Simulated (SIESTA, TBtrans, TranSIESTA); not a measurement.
# Fe chain with one bond drawn out by 2.0 Å: electron transport, part 4 of 5

Aim: the current through Fe chain with one bond drawn out by 2.0 Å as the bias grows, with the potential solved under bias. The current runs along the third cell vector; the first and last atoms are layers of the leads.

SIESTA 5.4.2, TranSIESTA 5.4.2 and TBtrans 5.4.2; LDA, numerical atomic orbitals (DZP), PseudoDojo norm-conserving files converted to PSML; Green functions with half-infinite leads (the session's first sound run).

So far, conductance (G₀): step 4 (T(E) at 0 V) 0.417.

### 5. Self-consistent junction under bias, bias -0.3 V

This step: LDA, numerical atomic orbitals (DZP), PseudoDojo norm-conserving files converted to PSML; open system by non-equilibrium Green functions (TranSIESTA 5.4.2).

The lower lead's level is set to -0.15 eV and the upper one's to +0.15 eV. The run starts from the density of the voltage before, since a large jump in bias often fails to converge.

File DEV.fdf:

```
SystemLabel DEV
NumberOfAtoms 12
NumberOfSpecies 1
%block ChemicalSpeciesLabel
  1 26 Fe
%endblock ChemicalSpeciesLabel
LatticeConstant 1.0 Ang
%block LatticeVectors
  9.000000 0.000000 0.000000
  0.000000 9.000000 0.000000
  0.000000 0.000000 29.120000
%endblock LatticeVectors
AtomicCoordinatesFormat Ang
%block AtomicCoordinatesAndAtomicSpecies
  4.500000 4.500000 1.130000 1
  4.500000 4.500000 3.390000 1
  4.500000 4.500000 5.650000 1
  4.500000 4.500000 7.910000 1
  4.500000 4.500000 10.170000 1
  4.500000 4.500000 12.430000 1
  4.500000 4.500000 16.690000 1
  4.500000 4.500000 18.950000 1
  4.500000 4.500000 21.210000 1
  4.500000 4.500000 23.470000 1
  4.500000 4.500000 25.730000 1
  4.500000 4.500000 27.990000 1
%endblock AtomicCoordinatesAndAtomicSpecies
%block DM.InitSpin
  1 3.00
  2 3.00
  3 3.00
  4 3.00
  5 3.00
  6 3.00
  7 3.00
  8 3.00
  9 3.00
  10 3.00
  11 3.00
  12 3.00
%endblock DM.InitSpin
XC.Functional LDA
XC.Authors PW92
PAO.BasisSize DZP
PAO.EnergyShift 0.01 Ry
PAO.SplitNorm 0.15
Mesh.Cutoff 300 Ry
ElectronicTemperature 300 K
Spin polarized
MaxSCFIterations 120
SCF.MustConverge true
SCF.DM.Tolerance 0.002
SCF.H.Tolerance 0.03 eV
TS.SCF.DM.Tolerance 0.0001
TS.SCF.H.Tolerance 3.675e-04 Ry
SCF.Mixer.Method Pulay
SCF.Mixer.Weight 0.05
SCF.Mixer.History 4
WriteMullikenPop 1
%block kgrid.MonkhorstPack
  1 0 0 0.0
  0 1 0 0.0
  0 0 6 0.0
%endblock kgrid.MonkhorstPack
%block TS.Elecs
  Left
  Right
%endblock TS.Elecs
%block TS.Elec.Left
  HS ELEC.TSHS
  DM-init bulk
  chemical-potential Left
  semi-inf-direction -A3
  electrode-position 1
  bulk true
  Eta 0.0001 eV
  Out-of-core true
  tbt.Out-of-core false
%endblock TS.Elec.Left
%block TS.Elec.Right
  HS ELEC.TSHS
  DM-init bulk
  chemical-potential Right
  semi-inf-direction +A3
  electrode-position end -1
  bulk true
  Eta 0.0001 eV
  Out-of-core true
  tbt.Out-of-core false
%endblock TS.Elec.Right
%block TS.ChemPots
  Left
  Right
%endblock TS.ChemPots
%block TS.ChemPot.Left
  mu V/2
  contour.eq
    begin
      C-Left
      T-Left
    end
%endblock TS.ChemPot.Left
%block TS.Contour.C-Left
  part circle
  from -110.0 eV + V/2 to -10 kT + V/2
  points 40
  method g-legendre
%endblock TS.Contour.C-Left
%block TS.Contour.T-Left
  part tail
  from prev to inf
  points 10
  method g-fermi
%endblock TS.Contour.T-Left
%block TS.ChemPot.Right
  mu -V/2
  contour.eq
    begin
      C-Right
      T-Right
    end
%endblock TS.ChemPot.Right
%block TS.Contour.C-Right
  part circle
  from -110.0 eV - V/2 to -10 kT - V/2
  points 40
  method g-legendre
%endblock TS.Contour.C-Right
%block TS.Contour.T-Right
  part tail
  from prev to inf
  points 10
  method g-fermi
%endblock TS.Contour.T-Right
TS.Elecs.Neglect.Principal true
TS.Contours.Eq.Pole 2.5 eV
%block TS.Contours.nEq
  neq
%endblock TS.Contours.nEq
%block TS.Contour.nEq.neq
  part line
  from -|V|/2 - 5 kT to |V|/2 + 5 kT
  delta 0.02 eV
  method mid-rule
%endblock TS.Contour.nEq.neq
SaveElectrostaticPotential true
DM.UseSaveDM true
SolutionMethod transiesta
TS.Voltage -0.3 eV
TS.SCF.dQ.Converge false
TS.Contours.nEq.Eta 0.005 eV
```

Command:

```
OMP_NUM_THREADS=1 mpirun -n 4 siesta DEV.fdf > main.scf-0.3.out
```

Output:

```text
[set-up: chosen lines alone; mixer, timer, moment and ruler lines and repeats of a warning are left out throughout]
                           *  WELCOME TO SIESTA  *
reinit: Reading from file DEV.fdf
reinit: System Label: DEV
Semicore shell(s) with  8 electrons included in the valence for Fe
# WARNING: This information might be incomplete!
siesta: System type = chain
initatomlists: Number of atoms, orbitals, and projectors:     12   228   216
redata: Spin configuration                          = collinear
redata: Mesh Cutoff                                 =   300.0000 Ry
redata: Max. number of SCF Iter                     =      120
Total number of electrons:   192.000000
siesta: k-grid: Number of k-points = 4
ts: Voltage                                         =   -0.3000 Volts
ts: Electronic temperature                          =  300.000000 K
ts: Solution method                                 =    BTD
ts:           >> Electrodes <<
ts: >> Left
ts:   Semi-infinite direction for electrode         = negative wrt. E3
ts:   Chemical shift                                =   -0.150000 eV
ts:   Electronic temperature                        =  300.000000 K
ts:   Bulk H, S in electrode region                 =    T
ts: >> Right
ts:   Semi-infinite direction for electrode         = positive wrt. E3
ts:   Chemical shift                                =    0.150000 eV
ts:   Electronic temperature                        =  300.000000 K
ts:   Bulk H, S in electrode region                 =    T
ts:            >> Residual contour <<
ts:    Number of poles                              =   16
ts:    Number of poles                              =   16
ts:          >> Equilibrium contour <<
ts:         >> non-Equilibrium contour <<
 Left principal cell is perfect!
 Right principal cell is perfect!
Attempting to read DM, EDM from TSDE file... Succeeded...
                     *  WELCOME TO TRANSIESTA  *
InitMesh: MESH = 96 x 96 x 320 = 2949120
InitMesh: Mesh cutoff (required, used) =   300.000   314.456 Ry
[...]
transiesta: Charge distribution, target =    192.00000
Total charge                  [Q]  :    116.50590     75.48836    191.99426
Device                        [D]  :     38.72104     24.72708
Left                          [E1] :    38.50949     24.90554
Left                 / device [C1] :     0.26271      0.30285
Right                         [E2] :    38.50949     24.90554
Right                / device [C2] :     0.26270      0.30285
Other                         [O]  :      0.24047      0.34450
Excess charge                [dQ]  : -5.74078E-03
ts-q:         D        E1        C1        E2        C2         dQ    Qup-Qdn
ts-q:    64.761    63.415     0.518    63.415     0.609  0.130E+01  0.397E+02
[...]
iscf     Eharris(eV)        E_KS(eV)     FreeEng(eV)     dDmax    Ef(eV) dHmax(eV)
ts-scf:    1   -51754.709686   -51797.915953   -51797.915953  0.781845 -3.239968 35.499403
ts-q:    59.952    63.415     0.554    63.415     0.122 -0.396E+01  0.439E+02
ts-scf:    2   -51487.995151   -51737.913489   -51737.913489  0.864561 -3.239968 55.759273
ts-q:    64.471    63.415     0.587    63.415     0.607  0.108E+01  0.399E+02
ts-scf:    3   -51745.626449   -51784.335228   -51784.335228  1.031424 -3.239968 42.127612
ts-q:    62.221    63.415     0.545    63.415     0.601 -0.122E+01  0.421E+02
ts-scf:    4   -51776.166516   -51804.435261   -51804.435261  1.036618 -3.239968 22.908981
ts-q:    62.476    63.415     0.553    63.415     0.583 -0.973E+00  0.419E+02
ts-scf:    5   -51812.282133   -51808.267175   -51808.267175  0.096635 -3.239968 17.427760
ts-q:    64.199    63.415     0.565    63.415     0.567  0.747E+00  0.403E+02
ts-scf:    6   -51793.226526   -51811.997209   -51811.997209  0.460217 -3.239968 20.461564
ts-q:    62.791    63.415     0.558    63.415     0.581 -0.655E+00  0.416E+02
ts-scf:    7   -51793.904377   -51811.531297   -51811.531297  0.459546 -3.239968 12.561563
ts-q:    63.464    63.415     0.567    63.415     0.577  0.230E-01  0.410E+02
ts-scf:    8   -51818.202633   -51815.732145   -51815.732145  0.127696 -3.239968  2.222219
[...]
[... cut ...]
[...]
ts-q:    63.450    63.415     0.562    63.415     0.567 -0.594E-02  0.410E+02
ts-scf:   20   -51815.558585   -51815.557116   -51815.557116  0.001751 -3.239968  0.059005
ts-q:    63.451    63.415     0.562    63.415     0.568 -0.447E-02  0.410E+02
ts-scf:   21   -51815.585946   -51815.571399   -51815.571399  0.003931 -3.239968  0.044320
ts-q:    63.448    63.415     0.562    63.415     0.568 -0.623E-02  0.410E+02
ts-scf:   22   -51815.591124   -51815.581427   -51815.581427  0.003020 -3.239968  0.017215
ts-q:    63.449    63.415     0.562    63.415     0.568 -0.567E-02  0.410E+02
ts-scf:   23   -51815.581040   -51815.581201   -51815.581201  0.000936 -3.239968  0.012004
ts-q:    63.448    63.415     0.562    63.415     0.568 -0.629E-02  0.410E+02
ts-scf:   24   -51815.578898   -51815.580093   -51815.580093  0.000349 -3.239968  0.010117
ts-q:    63.448    63.415     0.562    63.415     0.568 -0.584E-02  0.410E+02
ts-scf:   25   -51815.581240   -51815.580660   -51815.580660  0.000379 -3.239968  0.015051
ts-q:    63.449    63.415     0.562    63.415     0.568 -0.548E-02  0.410E+02
ts-scf:   26   -51815.580900   -51815.580743   -51815.580743  0.000120 -3.239968  0.014856
ts-q:    63.449    63.415     0.562    63.415     0.568 -0.555E-02  0.410E+02
ts-scf:   27   -51815.579406   -51815.580081   -51815.580081  0.000098 -3.239968  0.012964
ts-q:    63.449    63.415     0.562    63.415     0.568 -0.568E-02  0.410E+02
ts-scf:   28   -51815.575164   -51815.577632   -51815.577632  0.000179 -3.239968  0.009997
ts-q:    63.448    63.415     0.562    63.415     0.568 -0.610E-02  0.410E+02
ts-scf:   29   -51815.564490   -51815.571091   -51815.571091  0.000279 -3.239968  0.008190
ts-q:    63.448    63.415     0.562    63.415     0.568 -0.606E-02  0.410E+02
ts-scf:   30   -51815.569217   -51815.570154   -51815.570154  0.000328 -3.239968  0.004332
ts-q:    63.449    63.415     0.562    63.415     0.568 -0.564E-02  0.410E+02
ts-scf:   31   -51815.575003   -51815.572540   -51815.572540  0.000211 -3.239968  0.007676
ts-q:    63.449    63.415     0.562    63.415     0.568 -0.602E-02  0.410E+02
ts-scf:   32   -51815.564775   -51815.568690   -51815.568690  0.000130 -3.239968  0.001635
ts-q:    63.449    63.415     0.562    63.415     0.568 -0.602E-02  0.410E+02
ts-scf:   33   -51815.568735   -51815.568713   -51815.568713  0.000064 -3.239968  0.001814
SCF Convergence by DM+H criterion
max |DM_out - DM_in|         :     0.0000636194
max |H_out - H_in|      (eV) :     0.0018137446
     Q(TS) - Q(dev)          :    -0.0060192945
SCF cycle converged after 33 iterations
[...]
siesta: E_KS(eV) =           -40820.1433
[...]
Max    2.065572    constrained
[...]
Max    2.065572    constrained
[...]
transiesta: Charge distribution, target =    192.00000
Total charge                  [Q]  :    116.50678     75.48720    191.99398
Device                        [D]  :     38.72157     24.72708
Left                          [E1] :    38.50949     24.90554
Left                 / device [C1] :     0.26365      0.29854
Right                         [E2] :    38.50949     24.90554
Right                / device [C2] :     0.26212      0.30600
Other                         [O]  :      0.24047      0.34450
Excess charge                [dQ]  : -6.01929E-03
[...]
siesta: Final energy (eV):
siesta:  Band Struct. =   -6719.646518
siesta:       Kinetic =   18963.615378
siesta:       Hartree =   33408.670745
siesta:         Edftu =       0.000000
siesta:       Eso     =       0.000000
siesta:    Ext. field =       0.000000
siesta:         Exch. =   -5288.327936
siesta:         Corr. =    -434.951918
siesta:     Bulk bias =       0.000000
siesta:   Exch.-corr. =   -5723.279854
siesta:  Ion-electron =  -86726.529687
siesta:       Ion-ion =    -742.619930
siesta:       Ekinion =       0.000000
siesta: D3 dispersion =       0.000000
siesta:         Total =  -40820.143350
ts:         E-dN  =      -0.069698
ts:     Band Stru =   -2241.505434
ts:       Kinetic =    6329.318798
ts:      Ion-elec =  -85087.658471
ts:         Total =  -51815.568713
siesta:         Fermi =      -3.239968
siesta: Atomic forces (eV/Ang):
siesta:      1   -0.000000   -0.000000    0.118921
siesta:      2   -0.000000   -0.000000    0.014226
siesta:      3   -0.000000   -0.000000   -0.145337
siesta:      4   -0.000000   -0.000000   -0.740925
siesta:      5   -0.000000   -0.000000    1.686776
siesta:      6   -0.000000   -0.000000   -1.994478
siesta:      7   -0.000000   -0.000000    2.065572
siesta:      8   -0.000000   -0.000000   -1.506915
siesta:      9   -0.000000   -0.000000    0.422652
siesta:     10   -0.000000   -0.000000    0.075158
siesta:     11   -0.000000   -0.000000   -0.018922
siesta:     12   -0.000000   -0.000000    0.106619
siesta: ----------------------------------------
siesta:    Tot   -0.000000   -0.000000    0.083346
[...]
WARNING: BASIS_ENTHALPY and BASIS_HARRIS_ENTHALPY files are deprecated. They will be removed in future releases.
[...]
Mulliken Atomic Populations:
Atom #   charge [q] valence [e]      Sz [e]  Species
     1    -0.000000   16.000000    3.374979  Fe
     2    -0.000000   16.000000    3.374979  Fe
     3     0.001755   15.998245    3.374710  Fe
     4     0.009636   15.990364    3.409819  Fe
     5    -0.094088   16.094088    3.365673  Fe
     6     0.105298   15.894702    3.638954  Fe
     7     0.076056   15.923944    3.608085  Fe
     8    -0.101063   16.101063    3.342398  Fe
     9     0.007267   15.992733    3.405483  Fe
    10     0.001158   15.998842    3.374550  Fe
    11     0.000000   16.000000    3.374979  Fe
    12     0.000000   16.000000    3.374979  Fe
-------------------------------------------
 Total     0.006019               41.019588
[...]
dhscf: Vacuum level (max, mean) =    0.102679   -0.114447 eV
[...]
Job completed
Job completed
```

Wall time 20 s (4 MPI ranks of Arm Neoverse V2, shared host); peak memory 1 GiB.

Numbers from this step:

```
excess charge of the open region : -0.00602 e
```

Electrostatic, mean over the points within 1.5 Å of the atoms' projections. Table of potential energy less that at 0 V, bias -0.3 V by z:

| z (Å) | potential energy less that at 0 V, bias -0.3 V (eV) |
| --- | --- |
| 0 | -0.150 |
| 1 | -0.147 |
| 2 | -0.144 |
| 3 | -0.142 |
| 4 | -0.139 |
| 5 | -0.138 |
| 6 | -0.138 |
| 7 | -0.141 |
| 8 | -0.148 |
| 9 | -0.147 |
| 10 | -0.148 |
| 11 | -0.114 |
| 12 | -0.130 |
| 13 | -0.136 |
| 14 | -0.0581 |
| 15 | 0.0493 |
| 16 | 0.130 |
| 17 | 0.134 |
| 18 | 0.111 |
| 19 | 0.146 |
| 20 | 0.147 |
| 21 | 0.146 |
| 22 | 0.140 |
| 23 | 0.137 |
| 24 | 0.138 |
| 25 | 0.140 |
| 26 | 0.142 |
| 27 | 0.145 |
| 28 | 0.148 |
| 29 | 0.151 |

Mulliken moment by atom:

| atom | Mulliken moment (μB) |
| --- | --- |
| Fe1 | 3.37 |
| Fe2 | 3.37 |
| Fe3 | 3.37 |
| Fe4 | 3.41 |
| Fe5 | 3.37 |
| Fe6 | 3.64 |
| Fe7 | 3.61 |
| Fe8 | 3.34 |
| Fe9 | 3.40 |
| Fe10 | 3.38 |
| Fe11 | 3.37 |
| Fe12 | 3.37 |

The open region is not held to a fixed charge; it ends 0.0060 electron under neutrality, which is small.

### 6. Transmission and current under bias, bias -0.3 V

This step: LDA, numerical atomic orbitals (DZP), PseudoDojo norm-conserving files converted to PSML; open system by non-equilibrium Green functions (TBtrans 5.4.2).

The transmission is formed anew from the Hamiltonian under bias, and the current is its integral weighted by the difference of the leads' Fermi functions.

File TBT.fdf:

```
TS.Voltage -0.3 eV
%block TBT.k
  1 0 0 0.0
  0 1 0 0.0
  0 0 1 0.0
%endblock TBT.k
%block TBT.Contour.line
  from -2.0125 eV to 2.0125 eV
  delta 0.025 eV
  method mid-rule
%endblock TBT.Contour.line
TBT.T.Bulk true
TBT.DOS.Gf true
TBT.T.Eig 3
TBT.Elecs.Eta 0.0001 eV
TBT.DOS.A true
TBT.Current.Orb true
%include DEV.fdf
```

Command:

```
OMP_NUM_THREADS=1 mpirun -n 4 tbtrans TBT.fdf > main.tbt-0.3.out
```

Output:

```text
[set-up: chosen lines alone; mixer, timer, moment and ruler lines and repeats of a warning are left out throughout]
                           *  WELCOME TO TBtrans  *
reinit: Reading from file TBT.fdf
reinit: System Label: DEV
tbt: Number of transport k-points = 1
tbt: Electronic temperature (reference)             =  300.0000 K
tbt: Voltage                                        =   -0.3000 Volts
tbt:           >> Electrodes <<
tbt: >> Left
tbt:   Chemical shift                               =   -0.150000 eV
tbt:   Electronic temperature                       =  300.000000 K
tbt:   Electrode self-energy imaginary Eta          =  0.1000E-03 eV
tbt: >> Right
tbt:   Chemical shift                               =    0.150000 eV
tbt:   Electronic temperature                       =  300.000000 K
tbt:   Electrode self-energy imaginary Eta          =  0.1000E-03 eV
ts:              >> TBtrans contour <<
 Left principal cell is perfect!
 Right principal cell is perfect!
Region (4): [A]-device
  [ 5 -- 8 ]
  [ 1 -- 4 ]
  [ 5 -- 6 ]
  [ 9 -- 12 ]
  [ 7 -- 8 ]
Region (3): [TRI] device region
tbt: [memory] sum of electrode and sparse: 835.602 kB
tbt: Estimated file size of DEV.TBT_UP.nc: 2.291 MB
[...]
Currents (ensure entire Fermi function window):
Left -> Right, V [V] / I [A]: -.300000     V / -.549858E-05 A
Left -> Right, V [V] / P [W]: -.300000     V / -.843920E-06 W
[...]
tbt: Estimated file size of DEV.TBT_DN.nc: 2.291 MB
[...]
Currents (ensure entire Fermi function window):
Left -> Right, V [V] / I [A]: -.300000     V / -.422243E-05 A
Left -> Right, V [V] / P [W]: -.300000     V / -.657007E-06 W
```

Elapsed: 4.2 s, on 4 MPI ranks; peak memory 0.19 GiB.

Numbers from this step:

```
transmission of spin down : 0.3625
current                   : -9.72e-6 A, both spins
```

Each spin; bias -0.3 V. Transmission against energy, zero at the mean Fermi level:

| energy (eV) | up | down |
| --- | --- | --- |
| -2.000 | 0.207 | 0.0774 |
| -1.800 | 0.241 | 0.0940 |
| -1.600 | 0.272 | 0.113 |
| -1.400 | 0.299 | 0.135 |
| -1.200 | 0.320 | 0.162 |
| -1.000 | 0.344 | 0.194 |
| -0.800 | 0.363 | 0.228 |
| -0.600 | 0.387 | 0.265 |
| -0.400 | 0.412 | 0.293 |
| -0.200 | 0.441 | 0.324 |
| 0.000 | 0.473 | 0.362 |
| 0.200 | 0.509 | 0.408 |
| 0.400 | 0.550 | 0.458 |
| 0.600 | 0.596 | 0.512 |
| 0.800 | 0.647 | 0.567 |
| 1.000 | 0.703 | 0.622 |
| 1.200 | 0.764 | 0.674 |
| 1.400 | 0.883 | 0.703 |
| 1.600 | 0.974 | 0.768 |
| 1.800 | 1.05 | 0.888 |
| 2.000 | 1.10 | 0.988 |

The current is -9.72 μA for both spins, so I/V is 0.418 G0. TBtrans prints each spin apart. By hand: Landauer's sum over the window from -0.15 to 0.15 eV: T (mean of the spins) at five even points is 0.391, 0.404, 0.418, 0.432, 0.448, Simpson's rule gives a mean of 0.418, and I ≈ 77.48 µS × 0.418 × -0.3 V = -9.72 μA, with sharp Fermi edges.

### 7. Self-consistent junction under bias, bias -0.6 V

This step: LDA, numerical atomic orbitals (DZP), PseudoDojo norm-conserving files converted to PSML; open system by non-equilibrium Green functions (TranSIESTA 5.4.2).

The bias moves on to -0.6 V from the last converged density.

DEV.fdf: that of step 5 with these lines changed.

```diff
@@ -148,3 +148,3 @@
 SolutionMethod transiesta
-TS.Voltage -0.3 eV
+TS.Voltage -0.6 eV
 TS.SCF.dQ.Converge false
```

Command:

```
OMP_NUM_THREADS=1 mpirun -n 4 siesta DEV.fdf > main.scf-0.6.out
```

Output:

```text
[...]
initatomlists: Number of atoms, orbitals, and projectors:     12   228   216
siesta: k-grid: Number of k-points = 4
ts: Voltage                                         =   -0.6000 Volts
Attempting to read DM, EDM from TSDE file... Succeeded...
InitMesh: MESH = 96 x 96 x 320 = 2949120
[...]
iscf     Eharris(eV)        E_KS(eV)     FreeEng(eV)     dDmax    Ef(eV) dHmax(eV)
[...]
ts-scf:   33   -51815.551758   -51815.551927   -51815.551927  0.000258 -3.239968  0.006305
ts-q:    63.449    63.415     0.559    63.415     0.570 -0.676E-02  0.410E+02
[...]
ts-q:    63.450    63.415     0.559    63.415     0.570 -0.662E-02  0.410E+02
ts-scf:   36   -51815.547800   -51815.547230   -51815.547230  0.000068 -3.239968  0.002329
[...]
SCF Convergence by DM+H criterion
max |DM_out - DM_in|         :     0.0000682380
max |H_out - H_in|      (eV) :     0.0023287780
     Q(TS) - Q(dev)          :    -0.0066222911
SCF cycle converged after 36 iterations
Total charge                  [Q]  :    116.50615     75.48722    191.99338
Excess charge                [dQ]  : -6.62229E-03
siesta:         Total =  -40820.121866
siesta:         Fermi =      -3.239968
dhscf: Vacuum level (max, mean) =    0.253350   -0.115193 eV
Job completed
```

Elapsed: 23 s, on 4 MPI ranks; peak memory 1 GiB.

Electrostatic, mean over the points within 1.5 Å of the atoms' projections. Table of potential energy less that at 0 V, bias -0.6 V by z:

| z (Å) | potential energy less that at 0 V, bias -0.6 V (eV) |
| --- | --- |
| 0 | -0.300 |
| 1 | -0.294 |
| 2 | -0.289 |
| 3 | -0.284 |
| 4 | -0.279 |
| 5 | -0.276 |
| 6 | -0.276 |
| 7 | -0.282 |
| 8 | -0.297 |
| 9 | -0.294 |
| 10 | -0.295 |
| 11 | -0.227 |
| 12 | -0.260 |
| 13 | -0.272 |
| 14 | -0.114 |
| 15 | 0.101 |
| 16 | 0.258 |
| 17 | 0.265 |
| 18 | 0.222 |
| 19 | 0.292 |
| 20 | 0.293 |
| 21 | 0.291 |
| 22 | 0.278 |
| 23 | 0.274 |
| 24 | 0.275 |
| 25 | 0.279 |
| 26 | 0.284 |
| 27 | 0.290 |
| 28 | 0.295 |
| 29 | 0.301 |

The open region is not held to a fixed charge; it ends 0.0066 electron under neutrality, which is small.

[end of part 4 of 5]

[Logs are printed without paths, hosts, clocks, repeated set-up lines and the standing remarks that a program may print on its own settings, such as how far it seeks lower states.]

[Hosts, paths, dates, database ids (printed as entryN), source tags and the programs' standing remarks are cut or masked in the printed files.]

[The hand estimate by Mott's formula is printed only where it lies within 25 % of the full integral.]
